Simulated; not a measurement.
**Changed inputs in constrained RPA: RuF2 (1T sheet)**

Aim: hold the target of a cRPA run on RuF2 (1T sheet) and move one thing at a time.

Calculated with an electronic-structure code; constrained RPA on LDA, plane waves, PAW.

Most raw output is cut from this account.

**1. Set-up**

The cell holds 3 atoms: 1 Ru and 2 F. Its edges and angles: a = 3.179 Å, b = 3.179 Å, c = 28.981 Å, α = 90.0°, β = 90.0°, γ = 120.0°. Vacuum lies along c.

The structure was relaxed with LDA. The structure was generated from a model, not taken from a measurement. The runs that relaxed it are not among those shown. The program's search for lower electronic states was switched off, so nothing shows that the state found is the lowest. The default PAW set here is soft_2. Its files were made with PBE. The Coulomb interaction is cut off across the vacuum.

**2. Base: Ru eg, bands c1 to c2, 6×6×1 mesh, medium accuracy**

Constrained RPA screens the interaction with every transition except those inside the target bands, which a later many-body model would treat itself.

input.yaml

```yaml
crystal:
  lattice:
    - [0.0, 2.24804729, 2.24804729]
    - [2.24804729, -2.24804729, 0.0]
    - [16.73236119, 16.73236119, -16.73236119]
  atoms:
    - { symbol: Ru, position: [0.0, 0.0, 0.320735268] }
    - { symbol: F, position: [0.3333333333, 0.6666666667, 0.3532931425] }
    - { symbol: F, position: [0.6666666667, 0.3333333333, 0.2881773934] }
  periodic: [true, true, false]
kpoints:
  mp_grid: { grid: [12, 12, 1] }
hamiltonian:
  xc: lda
scf:
  occupations: { method: gaussian, width: 0.08 }
  n_extra_bands: 19
  max_iter: 150
  lower_state_search: "off"
output:
  crpa:
    kmesh: [6, 6, 1]
    target_bands: [c1, c2]
    projections: [{ species: Ru, l: d, shell: 4, orbitals: [dz2, dx2-y2] }]
  local_orbitals:
    kmesh: [12, 12, 1]
    orbitals: [{ species: Ru, l: d, shell: 4, orbitals: [dz2, dx2-y2] }]
    window: { bands: [c1, c2] }
    seedname: lo
```

On the command line:

```
$ dft run input.yaml --threads 4 --pin off --max-ram 14745MiB --backend cpu --events-out ev --progress --plain --runs-dir out
```

Elapsed: 52 s, on 4 threads of Arm Neoverse V1, shared host; peak memory 1.4 GiB; 3.3 min of CPU time.

Numbers from this step:

```
U                                                 : 4.322 eV
U prime (inter-orbital)                           : 3.490 eV
J                                                 : 0.4159 eV
bare V                                            : 13.94 eV
bare J                                            : 0.6478 eV
stated bound on U                                 : 0.009980 eV
U over bare V                                     : 0.3101
electrons in the window                           : 0
head of the constrained inverse dielectric matrix : 0.7177
least eigenvalue of the projection's overlap      : 0.6739
target functions                                  : 2
bands in the sums                                 : 34
r.m.s. miss of the model bands                    : 2.15e-4 eV
width of the target bands                         : 0.9906 eV
weight of the projected orbitals in the window    : 0.7589
```

On the Ru eg shell, screening brings the on-site interaction from 13.9 eV down to U = 4.32 eV.

**3. Changed: 9×9×1 mesh**

Edit input.yaml of step 2 so:

```diff
@@ -21,9 +21,4 @@
   crpa:
-    kmesh: [6, 6, 1]
+    kmesh: [9, 9, 1]
     target_bands: [c1, c2]
     projections: [{ species: Ru, l: d, shell: 4, orbitals: [dz2, dx2-y2] }]
-  local_orbitals:
-    kmesh: [12, 12, 1]
-    orbitals: [{ species: Ru, l: d, shell: 4, orbitals: [dz2, dx2-y2] }]
-    window: { bands: [c1, c2] }
-    seedname: lo
```

Wall time 2.3 min (4 threads); peak memory 1.6 GiB.

Numbers from this step:

```yaml
u: 4.309 eV
u_prime_inter_orbital: 3.477 eV
j: 0.4156 eV
bare_v: 13.91 eV
bare_j: 0.6472 eV
stated_bound_on_u: 0.008011 eV
u_over_bare_v: 0.3097
electrons_in_the_window: 0
head_of_the_constrained_inverse_dielectric_matrix: 0.7341
least_eigenvalue_of_the_projection_s_overlap: 0.6683
target_functions: 2
bands_in_the_sums: 34
width_of_the_target_bands: 0.9906 eV
weight_of_the_projected_orbitals_in_the_window: 0.7589
```

On the Ru eg shell, screening brings the on-site interaction from 13.9 eV down to U = 4.31 eV.

**4. Changed: 3×3×1 mesh**

Edit input.yaml of step 3 so:

```diff
@@ -21,3 +21,3 @@
   crpa:
-    kmesh: [9, 9, 1]
+    kmesh: [3, 3, 1]
     target_bands: [c1, c2]
```

Elapsed: 17 s, on 4 threads; peak memory 1.3 GiB.

Numbers from this step:

| Property | Result |
| --- | --- |
| U | 4.385 eV |
| U prime (inter-orbital) | 3.543 eV |
| J | 0.4210 eV |
| bare V | 14.16 eV |
| bare J | 0.6542 eV |
| stated bound on U | 0.009166 eV |
| U over bare V | 0.3097 |
| electrons in the window | 0 |
| head of the constrained inverse dielectric matrix | 0.6955 |
| least eigenvalue of the projection's overlap | 0.6739 |
| target functions | 2 |
| bands in the sums | 34 |
| width of the target bands | 0.9906 eV |
| weight of the projected orbitals in the window | 0.7589 |

On the Ru eg shell, screening brings the on-site interaction from 14.2 eV down to U = 4.38 eV.

**5. Changed: smooth pair densities**

Edit input.yaml of step 4 so:

```diff
@@ -21,4 +21,5 @@
   crpa:
-    kmesh: [3, 3, 1]
+    kmesh: [6, 6, 1]
     target_bands: [c1, c2]
     projections: [{ species: Ru, l: d, shell: 4, orbitals: [dz2, dx2-y2] }]
+    pair_densities: pseudo
```

Run time: 49 s. Hardware: 4 threads; peak memory 1.4 GiB; 3 min of CPU time.

This step gave:

- U: 4.340 eV
- U prime (inter-orbital): 3.487 eV
- J: 0.4262 eV
- bare V: 13.94 eV
- bare J: 0.6478 eV
- stated bound on U: 0.002149 eV
- U over bare V: 0.3114
- electrons in the window: 0
- head of the constrained inverse dielectric matrix: 0.7179
- least eigenvalue of the projection's overlap: 0.6739
- target functions: 2
- bands in the sums: 34
- width of the target bands: 0.9906 eV
- weight of the projected orbitals in the window: 0.7589

On the Ru eg shell, screening brings the on-site interaction from 13.9 eV down to U = 4.34 eV.

**6. Changed: accuracy high**

Edit input.yaml of step 5 so:

```diff
@@ -24,2 +24,2 @@
     projections: [{ species: Ru, l: d, shell: 4, orbitals: [dz2, dx2-y2] }]
-    pair_densities: pseudo
+    accuracy: high
```

Run time: 69 s. Hardware: 4 threads; peak memory 1.5 GiB.

This step gave:

* U: 4.322 eV
* U prime (inter-orbital): 3.491 eV
* J: 0.4159 eV
* bare V: 13.94 eV
* bare J: 0.6478 eV
* stated bound on U: 9.08e-4 eV
* U over bare V: 0.3102
* electrons in the window: 0
* head of the constrained inverse dielectric matrix: 0.7177
* least eigenvalue of the projection's overlap: 0.6739
* target functions: 2
* bands in the sums: 34
* width of the target bands: 0.9906 eV
* weight of the projected orbitals in the window: 0.7589

On the Ru eg shell, screening brings the on-site interaction from 13.9 eV down to U = 4.32 eV.

**7. Changed: more bands than orbitals**

Edit input.yaml of step 6 so:

```diff
@@ -22,4 +22,3 @@
     kmesh: [6, 6, 1]
-    target_bands: [c1, c2]
+    target_bands: [c1, c3]
     projections: [{ species: Ru, l: d, shell: 4, orbitals: [dz2, dx2-y2] }]
-    accuracy: high
```

It took 0.11 s on 4 threads; peak memory 0.082 GiB.

The program refused the input before any cycle.

The program's message: “Error: invalid value for `output.crpa.projections`: 2 orbital(s) selected but the target window spans 3 band(s); name one orbital per band of it”

The fault put into this input: more bands than orbitals.

**8. Changed: r2SCAN**

This step: constrained RPA on r2SCAN, plane waves, PAW.

Edit input.yaml of step 7 so:

```diff
@@ -13,3 +13,3 @@
 hamiltonian:
-  xc: lda
+  xc: r2scan
 scf:
@@ -22,3 +22,3 @@
     kmesh: [6, 6, 1]
-    target_bands: [c1, c3]
+    target_bands: [c1, c2]
     projections: [{ species: Ru, l: d, shell: 4, orbitals: [dz2, dx2-y2] }]
```

Wall time 1.8 min (4 threads); peak memory 2 GiB; 6.8 min of CPU time.

This step gave:

| Item | Value |
| --- | --- |
| U | 5.833 eV |
| U prime (inter-orbital) | 4.913 eV |
| J | 0.4601 eV |
| bare V | 14.55 eV |
| bare J | 0.6726 eV |
| stated bound on U | 0.01063 eV |
| U over bare V | 0.4008 |
| electrons in the window | 0 |
| head of the constrained inverse dielectric matrix | 0.7989 |
| least eigenvalue of the projection's overlap | 0.7149 |
| target functions | 2 |
| bands in the sums | 34 |
| width of the target bands | 0.9718 eV |
| weight of the projected orbitals in the window | 0.7815 |

On the Ru eg shell, screening brings the on-site interaction from 14.6 eV down to U = 5.83 eV.

**9. Changed: strain +3%**

This step: constrained RPA on LDA, plane waves, PAW.

The cell differs from the one that the last finished run ended in (a 3.179 → 3.275 Å, b 3.179 → 3.275 Å).

Edit input.yaml of step 8 so:

```diff
@@ -2,4 +2,4 @@
   lattice:
-    - [0.0, 2.24804729, 2.24804729]
-    - [2.24804729, -2.24804729, 0.0]
+    - [0.0, 2.3154887087, 2.3154887087]
+    - [2.3154887087, -2.3154887087, 0.0]
     - [16.73236119, 16.73236119, -16.73236119]
@@ -13,3 +13,3 @@
 hamiltonian:
-  xc: r2scan
+  xc: lda
 scf:
@@ -24 +24,6 @@
     projections: [{ species: Ru, l: d, shell: 4, orbitals: [dz2, dx2-y2] }]
+  local_orbitals:
+    kmesh: [12, 12, 1]
+    orbitals: [{ species: Ru, l: d, shell: 4, orbitals: [dz2, dx2-y2] }]
+    window: { bands: [c1, c2] }
+    seedname: lo
```

Run time: 59 s. Hardware: 4 threads; peak memory 1.5 GiB; 3.7 min of CPU time.

This step gave:

```yaml
u: 3.991 eV
u_prime_inter_orbital: 3.169 eV
j: 0.4109 eV
bare_v: 13.93 eV
bare_j: 0.6457 eV
stated_bound_on_u: 0.008842 eV
u_over_bare_v: 0.2864
electrons_in_the_window: 0
head_of_the_constrained_inverse_dielectric_matrix: 0.6959
least_eigenvalue_of_the_projection_s_overlap: 0.6753
target_functions: 2
bands_in_the_sums: 34
r_m_s_miss_of_the_model_bands: 1.08e-4 eV
width_of_the_target_bands: 1.044 eV
weight_of_the_projected_orbitals_in_the_window: 0.7695
```

On the Ru eg shell, screening brings the on-site interaction from 13.9 eV down to U = 3.99 eV.

**10. Side by side**

Times are wall times on 4 threads of Arm Neoverse V1, shared host, good to a factor of about two.

```csv
run,bare V (eV),U (eV),J (eV),bound on U (eV),width (eV),time
target window,13.94,4.322,0.416,0.0100,0.99,52 s
9×9×1 mesh,13.91,4.309,0.416,0.0080,0.99,2.3 min
3×3×1 mesh,14.16,4.385,0.421,0.0092,0.99,17 s
smooth pair densities,13.94,4.340,0.426,0.0021,0.99,49 s
accuracy high,13.94,4.322,0.416,0.0009,0.99,69 s
r2SCAN,14.55,5.833,0.460,0.0106,0.97,1.8 min
strain +3%,13.93,3.991,0.411,0.0088,1.04,59 s
```

**11. Results**

| Item | Value |
| --- | --- |
| target window | U 4.32 eV, J 0.42 eV |
| 9×9×1 mesh | U 4.31 eV, J 0.42 eV |
| 3×3×1 mesh | U 4.38 eV, J 0.42 eV |
| smooth pair densities | U 4.34 eV, J 0.43 eV |
| accuracy high | U 4.32 eV, J 0.42 eV |
| r2SCAN | U 5.83 eV, J 0.46 eV |
| strain +3% | U 3.99 eV, J 0.41 eV |

What this shows: 9×9×1 mesh moves U by −0.01 eV (within the solver's bounds, for the mean over orbitals) at 2.6 times the time. 3×3×1 mesh moves U by +0.06 eV at 0.33 times the time. Smooth pair densities moves U by +0.02 eV. Accuracy high moves U by +0.001 eV (within the solver's bounds, for the mean over orbitals). r2SCAN moves U by +1.51 eV at 2.1 times the time. Strain +3% moves U by −0.33 eV. The printed bound covers the solver alone, not the mesh. The parent state is non-magnetic and the interaction static (zero frequency); U depends on the window and the orbitals, so it belongs to this model alone.

[Paths, hosts, dates, memory and timing lines, banners, echoed tables and standing remarks are left out of the program output.]

[Logs are printed without paths, hosts, clocks, repeated set-up lines and the standing remarks that a program may print on its own settings, such as how far it seeks lower states.]

[Runs of the session that timed out or met a known fault of the program may be left out.]

[Hosts, paths, dates, database ids (printed as entryN), source tags and the programs' standing remarks are cut or masked in the printed files.]
